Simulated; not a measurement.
# In2S3 (alpha (ferroelectric) quintuple layer): the gap up the ladder of methods

Aim: the gap of In2S3 (alpha (ferroelectric) quintuple layer) at several levels of theory on one structure, with the time that each takes.

Method: density functionals, hybrids and G0W0, plane waves, PAW.

**1. Set-up**

The cell holds 5 atoms: 3 S and 2 In. Cell: a = 3.928 Å, b = 3.928 Å, c = 36.000 Å, α = 90.0°, β = 90.0°, γ = 120.0°. Vacuum lies along c.

The structure was relaxed with PBE. The runs that relaxed it are not among those shown. The default PAW set here is soft_2. Its files were made with PBE. The Coulomb interaction is cut off across the vacuum.

**2. PBE on the 6×6×1 mesh**

Levels along a band path and on the mesh show where this functional puts the band edges.

This step: DFT, PBE, plane waves, PAW.

The input, input.yaml:

```yaml
crystal:
  lattice:
    - [3.9280832381, 0.0, 0.0]
    - [-1.9640416191, 3.4018198724, 0.0]
    - [0.0, 0.0, 36.0]
  atoms:
    - { symbol: S, position: [0.0, 0.0, 0.5887208904] }
    - { symbol: In, position: [0.3333333333, 0.6666666667, 0.5569093653] }
    - { symbol: S, position: [0.3333333333, 0.6666666667, 0.489955579] }
    - { symbol: In, position: [0.6666666667, 0.3333333333, 0.4447571059] }
    - { symbol: S, position: [0.0, 0.0, 0.4112791096] }
  periodic: [true, true, false]
kpoints:
  mp_grid: { grid: [6, 6, 1] }
  band_path:
    path:
      - [0, 0, 0]
      - [0.5, 0, 0]
      - [0.3333333333333, 0.3333333333333, 0]
      - [0, 0, 0]
    npoints: 10
hamiltonian:
  xc: pbe
scf:
  occupations: { method: fermi_dirac, width: 0.02 }
  n_extra_bands: 5
output:
  eigenvalues: true
  forces: true
  stress: true
  write_density: true
  write_potential: true
  elf: true
  volumetric_format: npy
```

Started as:

```console
> dft run input.yaml --threads 8 --pin off --max-ram 17510MiB --backend cpu --events-out ev --progress --plain --runs-dir out
```

Numbers of over 12 decimals in the logs are rounded to 6 here.

Output:

```text
scf.n_extra_bands = 5 over 22 filled bands (N_el = 44.0): the run solves 27 bands
Engine: dft, x86_64-unknown-linux-gnu
Pseudopotentials: kind: paw
Pseudopotential: S, paw, valence charge 6, recommended cutoff 420 eV (normal), S.paw
Pseudopotential: In, paw, valence charge 13, recommended cutoff 420 eV (normal), In.paw
Functional definition: PBE
  parameter kappa = 0.804
  parameter beta = 0.066725
  exchange = pbe_x(kappa = kappa, mu = beta*pi^2/3)
  correlation = pbe_c(beta = beta)
Crystal: 5 atoms, lattice volume = 481.055 Å³
Basis set: ecut = 420 eV, 9529 PW (Γ), exchange–correlation on 54×54×486 points (8 copies of the dense FFT grid, shifted against one another)
Bands: 27, of which v1, the nominal top of the filled ones, is band 22 counted from 1 (21 counted from 0)
Symmetry: 6 space group operations
Space group: P3m1 (ITA 156), of the structure as read, at distance tolerance 7.8e-5 Å
k-points: 7 of 36 (time reversal used)
Non-local potential: S, projectors of the file, l = 0: 2, l = 1: 2, l = 2: 2
Non-local potential: In, projectors of the file, l = 0: 2, l = 1: 2, l = 2: 2, l = 3: 2
PAW form: soft (Blöchl's): semilocal exchange-correlation on the pseudo side does not see the compensation charge
PAW one-centre angular grid: S, 110 points (default); XC on 64 Gauss nodes
PAW one-centre angular grid: In, 590 points (default); XC on 64 Gauss nodes
Initial density: superposition of atomic densities (neutral atoms: chi_scale 0, normalization atom), corrected by the library's trained network
Initial wavefunctions: pseudopotential atomic-orbital guess
Functional: x = pbe(κ = 0.804, μ = 0.219515), c = pbe(β = 0.066725)
SCF iter   1: F=—  HF=-13904.573551 eV  |F-HF|=—  |Δ(HF+E_count)|=         —  Δρ=6.54e-4  dr2=6.42e-3  ethr=1.77e-3  ⟨swp⟩=13.4  Hψ=1386  notcnv=0
preconditioner: auto → Resta (q_TF=auto, 1.831 Å⁻¹)  ε∞=1.7  [insulator: Δε(μ)=1.194 eV  Ē_g=12.982 eV  σ=0.020 eV  W_gap=1.00  n_scr=20 (ndim 8)  ℏωp=11.2 eV  f_vac=0.723  D(μ)=0.00/eV (n_scr^D=0)  ε∞_Penn≈1.7  vacuum switching on, ρ_ref=1.2e-2 e/Å³]
SCF iter   2: F=—  HF=-13904.574482 eV  |F-HF|=—  |Δ(HF+E_count)|=   9.31e-4  Δρ=5.23e-4  dr2=1.19e-2  ethr=1.46e-5  ⟨swp⟩=4.4  Hψ=610  notcnv=0  defer=7
SCF iter   3: F=—  HF=-13904.573631 eV  |F-HF|=—  |Δ(HF+E_count)|=   8.51e-4  Δρ=2.52e-4  dr2=2.04e-3  ethr=1.46e-5  ⟨swp⟩=3.0  Hψ=248  notcnv=0  defer=7
SCF iter   4: F=—  HF=-13904.573768 eV  |F-HF|=—  |Δ(HF+E_count)|=   1.37e-4  Δρ=9.87e-5  dr2=1.92e-4  ethr=4.63e-6  ⟨swp⟩=2.1  Hψ=213  notcnv=0  defer=7
SCF iter   5: F=—  HF=-13904.573935 eV  |F-HF|=—  |Δ(HF+E_count)|=   1.67e-4  Δρ=4.69e-5  dr2=1.76e-5  ethr=4.35e-7  ⟨swp⟩=3.4  Hψ=353  notcnv=0  defer=7
SCF iter   6: F=—  HF=-13904.574075 eV  |F-HF|=—  |Δ(HF+E_count)|=   1.40e-4  Δρ=2.43e-5  dr2=2.84e-6  ethr=4.00e-8  ⟨swp⟩=3.0  Hψ=347  notcnv=0  defer=7
SCF iter   7: F=—  HF=-13904.574077 eV  |F-HF|=—  |Δ(HF+E_count)|=   1.89e-6  Δρ=7.58e-6  dr2=4.20e-7  ethr=6.46e-9  ⟨swp⟩=2.7  Hψ=398  notcnv=0  defer=7
SCF iter   8: F=-13904.574077 eV  HF=-13904.574077 eV  |F-HF|=1.37e-8  |Δ(HF+E_count)|=   1.37e-7  Δρ=2.61e-6  dr2=4.44e-8  ethr=2.27e-10  ⟨swp⟩=23.6  Hψ=2142  notcnv=0
SCF 1 converged in 8 iterations: F = -13904.574077 eV  dr2 = 4.44e-8
[...]
NSCF: frozen V_eff on 31 k-points
SCF converged after 8 iterations
Free energy (F): -13904.574077 eV
Harris-Foulkes:  -13904.574077 eV  (|F-HF|=1.37e-8)
Internal energy: -13904.574077 eV  (E = F + TS)
E sigma→0 (E₀):  -13904.574077 eV
Fermi energy:    -5.735503 eV
--- Per-component energies (eV) ---
  E_band       = -667.657313
  E_kinetic    = 803.994240
  E_local      = -85674.614693  (includes V_loc(G=0)·N_el)
  E_nonlocal   = 823.068660
  E_hartree    = 42232.880523
  E_xc         = -718.751677
  E_vxc        = -456.921770  (∫ρ·V_xc dr)
  E_paw        = -10115.625249  (= ΣΔE_a)
  E_vpaw       = -628.946403  (= ΣTr[D̂ρ^β])
  E_aug_tail   = 0.000057  (compensation charges beyond the density's cutoff)
  E_ewald      = 38744.474062
  E_smearing   = -0.000000  (= −TS)
  E_closure    = -0.000000  (closes the sum)
  Σ components = -13904.574077   (vs F -13904.574077, Δ=0.00e0)
--- Forces (eV/Å), atoms counted from 1 ---
  atom   1  S     -0.00000000    -0.00000000    -0.00053669
  atom   2  In     0.00000000     0.00000000     0.00270285
  atom   3  S     -0.00000000    -0.00000000    -0.00409657
  atom   4  In     0.00000000    -0.00000000    -0.00029362
  atom   5  S      0.00000000     0.00000000     0.00223511
  max |Σ_I F_I| component: 1.11e-5 eV/Å
--- 2D stress c σ (N/m, compression-positive) ---
        0.032335       0.000000       0.000000
        0.000000       0.032335       0.000000
        0.000000       0.000000       0.000000
  P = ½ c Tr σ = 0.0323 N/m
--- Band table (eV; the first three rows and the last of 7) ---
  k-point 0: bands = [... 18 lower, -6.7151, -6.7151, -6.4116, -6.4116, -5.1723, -3.7083, -2.0899 (-2.0899°), -1.1150, ... 1 higher]
  k-point 1: bands = [... 18 lower, -7.2446, -7.1597, -6.7779, -6.3352, -4.3410, -3.0722, -2.0055 (-2.0055°), -1.2303, ... 1 higher]
  k-point 2: bands = [... 18 lower, -7.8755, -7.7443, -6.8060, -6.4055, -4.0616, -3.4858, -2.6836, -0.9172, ... 1 higher]
  k-point 6: bands = [... 18 lower, -8.3576, -8.2989, -7.6718, -6.4845, -3.4069, -3.2730, -1.8683, -0.9536, ... 1 higher]
  ° read free of the cell's end (the report's vacuum.weakly_bound_levels)
```

Elapsed: 2.8 s, on 8 threads of Intel Xeon 6975P-C (Granite Rapids), shared host; peak memory 1.1 GiB; 18 s of CPU time.

This step gave:

| Quantity | Value |
| --- | --- |
| filled bands | 22 |
| gap | 1.163 eV |
| valence top at | k = (0.000, 0.167, 0.000) |
| conduction bottom at | Γ |
| least direct gap | 1.239 eV |
| cell height | 36 Å |
| thickness between outer atoms | 6.388 Å |
| ionisation potential (top face) | 5.628 eV |
| electron affinity (top face) | 4.465 eV |

Over mesh and path the gap is 1.163 eV, from k = (0.000, 0.167, 0.000) to k = Γ. The least direct gap found is 1.239 eV, at k = Γ.

**3. PBE+SOC on the 6×6×1 mesh**

This run has two-component orbitals with spin-orbit coupling.

This step: DFT, PBE with spin-orbit coupling, plane waves, PAW.

input.yaml: that of step 2 with these lines changed.

```diff
@@ -25,3 +25,6 @@
   occupations: { method: fermi_dirac, width: 0.02 }
-  n_extra_bands: 5
+  n_extra_bands: 10
+magnetization:
+  noncollinear: true
+  spin_orbit: true
 output:
```

Output:

```text
[...]
non-collinear run that drives no moment, with spin-orbit: no starting moment large enough to seed its density (crystal.atoms[].spin), no starting occupations that ask for one, no magnetisation constraint and no magnetic field, so the semilocal B_xc is pinned to zero
Crystal: 5 atoms, lattice volume = 481.055 Å³
Basis set: ecut = 420 eV, 9529 PW (Γ), exchange–correlation on 54×54×486 points (8 copies of the dense FFT grid, shifted against one another)
Bands: 54, of which v1, the nominal top of the filled ones, is band 44 counted from 1 (43 counted from 0)
Symmetry: 6 space group operations + 6 with time reversal
[...]
k-points: 7 of 36 (time reversal used)
Projection manifold: j_resolved (fully-relativistic pseudo-atomic orbitals)
[...]
atom   2  In     0.00000000     0.00000000     0.00116187
  atom   3  S     -0.00000000    -0.00000000    -0.00036446
  atom   4  In    -0.00000000    -0.00000000    -0.00231812
  atom   5  S      0.00000000     0.00000000     0.00747039
  max |Σ_I F_I| component: 3.38e-6 eV/Å
--- 2D stress c σ (N/m, compression-positive) ---
       -0.010681       0.000000       0.000000
        0.000000      -0.010681       0.000000
        0.000000       0.000000       0.000000
  P = ½ c Tr σ = -0.0107 N/m
--- Band table (eV; the first three rows and the last of 7) ---
  k-point 0: bands = [... 40 lower, -6.4370, -6.4370, -6.3835, -6.3835, -5.1704, -5.1704, -3.7085, -3.7085, ... 6 higher]
  k-point 1: bands = [... 40 lower, -6.7885, -6.7621, -6.3337, -6.3321, -4.3400, -4.3372, -3.0901, -3.0558, ... 6 higher]
  k-point 2: bands = [... 40 lower, -6.8115, -6.7999, -6.4037, -6.4027, -4.0662, -4.0546, -3.4903, -3.4776, ... 6 higher]
  k-point 6: bands = [... 40 lower, -7.6718, -7.6691, -6.4885, -6.4791, -3.4286, -3.3867, -3.2783, -3.2587, ... 6 higher]
  ° read free of the cell's end (the report's vacuum.weakly_bound_levels)
[key lines of the parts left out:]
SCF converged after 10 iterations
Magnetization: |M| = 0.0000 μB,  M = (+0.0000, +0.0000, +0.0000) μB
Free energy (F): -13908.427140 eV
Fermi energy:    -5.733312 eV
```

Wall time 22 s (8 threads); peak memory 3.1 GiB.

Numbers from this step:

```yaml
filled_bands: 44
gap: 1.162 eV
valence_top_at: k = (0.000, 0.167, 0.000)
conduction_bottom_at: Γ
least_direct_gap: 1.213 eV
cell_height: 36 Å
thickness_between_outer_atoms: 6.388 Å
ionisation_potential_top_face: 5.625 eV
electron_affinity_top_face: 4.463 eV
```

Over mesh and path the gap is 1.162 eV, from k = (0.000, 0.167, 0.000) to k = Γ. The least direct gap found is 1.213 eV, at k = Γ. PBE+SOC against PBE: 1.162 − 1.163 = −0.001 eV, with the same mesh, set of files (read in its fully relativistic form for the spin-orbit run) and cutoff, and both edges at the same k points.

**4. HSE06 on the 3×3×1 mesh**

HSE06 mixes in a quarter of exact exchange at short range.

This step: DFT, HSE06, plane waves, PAW.

The input, input.yaml:

```yaml
crystal:
  lattice:
    - [3.9280832381, 0.0, 0.0]
    - [-1.9640416191, 3.4018198724, 0.0]
    - [0.0, 0.0, 36.0]
  atoms:
    - { symbol: S, position: [0.0, 0.0, 0.5887208904] }
    - { symbol: In, position: [0.3333333333, 0.6666666667, 0.5569093653] }
    - { symbol: S, position: [0.3333333333, 0.6666666667, 0.489955579] }
    - { symbol: In, position: [0.6666666667, 0.3333333333, 0.4447571059] }
    - { symbol: S, position: [0.0, 0.0, 0.4112791096] }
  periodic: [true, true, false]
kpoints:
  mp_grid: { grid: [3, 3, 1] }
  band_path:
    path:
      - [0.0, 0.0, 0.0]
      - [0.5, 0.0, 0.0]
      - [0.3333333333, 0.3333333333, 0.0]
      - [0.0, 0.1666666667, 0.0]
    npoints: 1
hamiltonian:
  xc: hse06
scf:
  occupations: { method: fixed }
  n_extra_bands: 5
  convergence: { dr2_threshold: 1.0e-10 }
output:
  eigenvalues: true
  write_density: true
  write_potential: true
  elf: true
  volumetric_format: npy
```

Output:

```text
[...]
davidson cushion auto → on  (no smearing: the cushion is to keep the highest requested band from converging to the state above it; pin scf.eigensolver.cushion to override)
Crystal: 5 atoms, lattice volume = 481.055 Å³
Basis set: ecut = 420 eV, 9529 PW (Γ)
Bands: 27, of which v1, the nominal top of the filled ones, is band 22 counted from 1 (21 counted from 0)
Symmetry: 6 space group operations
[...]
k-points: 3 of 9 (time reversal used)
[...]
Internal energy: -13913.965852 eV  (E = F + TS)
E sigma→0 (E₀):  -13913.965852 eV
Fermi energy:    -6.990908 eV
[...]
--- Band table (eV) ---
  k-point 0: bands = [... 18 lower, -7.4076, -7.4076, -6.9909, -6.9909, -4.9138, -3.2868, -1.7362, -1.0542, ... 1 higher]
  k-point 1: bands = [... 18 lower, -8.6060, -8.4874, -7.4304, -7.0202, -3.7356, -3.1186, -2.3824, -0.4974, ... 1 higher]
  k-point 2: bands = [... 18 lower, -9.1504, -9.1290, -8.3043, -7.1051, -3.1126, -2.8531, -1.4549, -0.5706, ... 1 higher]
  the weakly bound empty levels are not read free of the cell's end (exact_exchange)
[key lines of the parts left out:]
Free energy (F): -13913.965852 eV
```

The job ended after 31 s (8 threads; peak memory 1.3 GiB).

Numbers from this step:

| Item | Value |
| --- | --- |
| gap | 2.019 eV |
| valence top at | k = (0.000, 0.167, 0.000) |
| conduction bottom at | Γ |
| least direct gap | 2.077 eV |
| ionisation potential (top face) | 6.130 eV |
| electron affinity (top face) | 4.111 eV |
| exact-exchange fraction | 0.25 |

Over mesh and listed points the gap is 2.019 eV, from k = (0.000, 0.167, 0.000) to k = Γ. The least direct gap found is 2.077 eV, at k = Γ. On the 3×3×1 mesh alone the same run gives 2.077 eV, so that mesh misses an edge of HSE06: 2.077 − 2.019 = +0.058 eV. HSE06 against PBE: 2.019 − 1.163 = +0.856 eV. The runs also differ in mesh (6×6×1 and 3×3×1), so how much of this comes from the functional alone is not known. The program's warnings for this run: xc potential rough in thin density.

**5. PBE0 on the 3×3×1 mesh**

PBE0 mixes in a quarter of exact exchange at all distances.

This step: DFT, PBE0, plane waves, PAW.

input.yaml: that of step 4 with these lines changed.

```diff
@@ -22,3 +22,3 @@
 hamiltonian:
-  xc: hse06
+  xc: pbe0
 scf:
@@ -26,3 +26,2 @@
   n_extra_bands: 5
-  convergence: { dr2_threshold: 1.0e-10 }
 output:
```

Output:

```text
[...]
Crystal: 5 atoms, lattice volume = 481.055 Å³
Basis set: ecut = 420 eV, 9529 PW (Γ)
Bands: 27, of which v1, the nominal top of the filled ones, is band 22 counted from 1 (21 counted from 0)
Symmetry: 6 space group operations
[...]
k-points: 3 of 9 (time reversal used)
[...]
SCF iter   1: F=—  HF=-13904.288745 eV  |F-HF|=—  |Δ(HF+E_count)|=         —  Δρ=1.16e-3  dr2=1.05e-2  ethr=1.77e-3  ⟨swp⟩=10.0  Hψ=421  notcnv=0
[...]
Internal energy: -13913.147228 eV  (E = F + TS)
E sigma→0 (E₀):  -13913.147228 eV
Fermi energy:    -7.363832 eV
[...]
--- Band table (eV) ---
  k-point 0: bands = [... 18 lower, -7.7915, -7.7915, -7.3638, -7.3638, -4.5884, -2.9398, -1.3931, -0.8789, ... 1 higher]
  k-point 1: bands = [... 18 lower, -8.9913, -8.8782, -7.8081, -7.3958, -3.3940, -2.7690, -2.0373, -0.1505, ... 1 higher]
  k-point 2: bands = [... 18 lower, -9.5483, -9.5307, -8.6784, -7.4844, -2.7713, -2.5002, -1.0923, -0.2196, ... 1 higher]
  the weakly bound empty levels are not read free of the cell's end (exact_exchange)
[key lines of the parts left out:]
Free energy (F): -13913.147228 eV
```

Wall time 42 s (8 threads); peak memory 1.3 GiB; 3.3 min of CPU time.

This step gave:

* gap: 2.708 eV
* valence top at: k = (0.000, 0.167, 0.000)
* conduction bottom at: Γ
* least direct gap: 2.775 eV
* ionisation potential (top face): 6.483 eV
* electron affinity (top face): 3.775 eV
* exact-exchange fraction: 0.25

Over mesh and listed points the gap is 2.708 eV, from k = (0.000, 0.167, 0.000) to k = Γ. The least direct gap found is 2.775 eV, at k = Γ. On the 3×3×1 mesh alone the same run gives 2.775 eV, so that mesh misses an edge of PBE0: 2.775 − 2.708 = +0.067 eV. PBE0 against HSE06: 2.708 − 2.019 = +0.689 eV, with the same mesh, files and cutoff, and both edges at the same k points. The program's warnings for this run: xc potential rough in thin density.

**6. G0W0@PBE, 6×6×1 mesh, 572 empty bands, screening to 65 eV**

G0W0 replaces the xc potential by a self-energy built once from the orbitals of the start. Levels are corrected in the window of bands that the input names, at points of the mesh.

This step: G0W0 on PBE, plane waves, PAW.

The input, input.yaml:

```yaml
crystal:
  lattice:
    - [3.9280832381, 0.0, 0.0]
    - [-1.9640416191, 3.4018198724, 0.0]
    - [0.0, 0.0, 36.0]
  atoms:
    - { symbol: S, position: [0.0, 0.0, 0.5887208904] }
    - { symbol: In, position: [0.3333333333, 0.6666666667, 0.5569093653] }
    - { symbol: S, position: [0.3333333333, 0.6666666667, 0.489955579] }
    - { symbol: In, position: [0.6666666667, 0.3333333333, 0.4447571059] }
    - { symbol: S, position: [0.0, 0.0, 0.4112791096] }
  periodic: [true, true, false]
kpoints:
  mp_grid: { grid: [6, 6, 1] }
hamiltonian:
  xc: pbe
scf:
  occupations: { method: fixed }
  convergence: { dr2_threshold: 1.0e-10 }
gw:
  n_empty_bands: 572
  ecut_chi: 65.0
  qp_bands: [v2, c2]
  qp_kpoints: band_edges
  screening: { model: contour_deformation }
```

Output:

```text
[...]
Crystal: 5 atoms, lattice volume = 481.055 Å³
Basis set: ecut = 420 eV, 9529 PW (Γ)
Bands: 27, of which v1, the nominal top of the filled ones, is band 22 counted from 1 (21 counted from 0)
Symmetry: 6 space group operations
[...]
k-points: 7 of 36 (time reversal used)
[...]
1    24     -3.0722   -10.4096    -3.4991   -14.6863  0.7585    -2.2752    -2.2945  root
[...]
6    21     -7.6718   -17.7181     2.2577   -14.8820  0.7162    -8.2670    -8.2501  root
     6    22     -6.4845   -17.7127     2.4178   -14.7092  0.7120    -7.0838    -7.0702  root
     6    23     -3.4069    -8.8273    -3.3706   -12.8606  0.7679    -2.7324    -2.7443  root
     6    24     -3.2731   -10.5175    -3.6821   -15.1146  0.7536    -2.3284    -2.3581  root
[key lines of the parts left out:]
SCF converged after 11 iterations
Free energy (F): -13904.574140 eV
Fermi energy:    -6.335287 eV
```

Wall time 2.8 min (8 threads); peak memory 13 GiB.

Numbers from this step:

| Item | Value |
| --- | --- |
| bands summed | 594 |
| plane waves in the screening matrix | 605 |
| G0W0 gap over the corrected points | 2.320 eV |
| k of the valence top | 0, 0.1667, 0 |
| k of the conduction bottom | 0, 0, 0 |
| starting gap on the mesh | 1.163 eV |
| Z at the valence top | 0.7300 |
| Z at the conduction bottom | 0.7713 |
| least direct G0W0 gap over the corrected points | 2.390 eV |

Over all 7 irreducible mesh points the G0W0 gap is 2.320 eV, from k = (0.000, 0.167, 0.000) to k = Γ. The PBE gap of this run on the mesh is 1.163 eV. The two states that bound the G0W0 gap lie that far apart at the start, so the correction of the gap is 2.320 − 1.163 = +1.157 eV.

[end of part 1 of 2]

[Paths, hosts, dates, memory and timing lines, banners, echoed tables and standing remarks are left out of the program output.]

[Logs are printed without paths, hosts, clocks, repeated set-up lines and the standing remarks that a program may print on its own settings, such as how far it seeks lower states.]

[Runs of the session that timed out or met a known fault of the program may be left out.]

[Cells called generated may have been cut or substituted from an entry of the Crystallography Open Database or the Materials Project.]

[Hosts, paths, dates, database ids (printed as entryN), source tags and the programs' standing remarks are cut or masked in the printed files.]
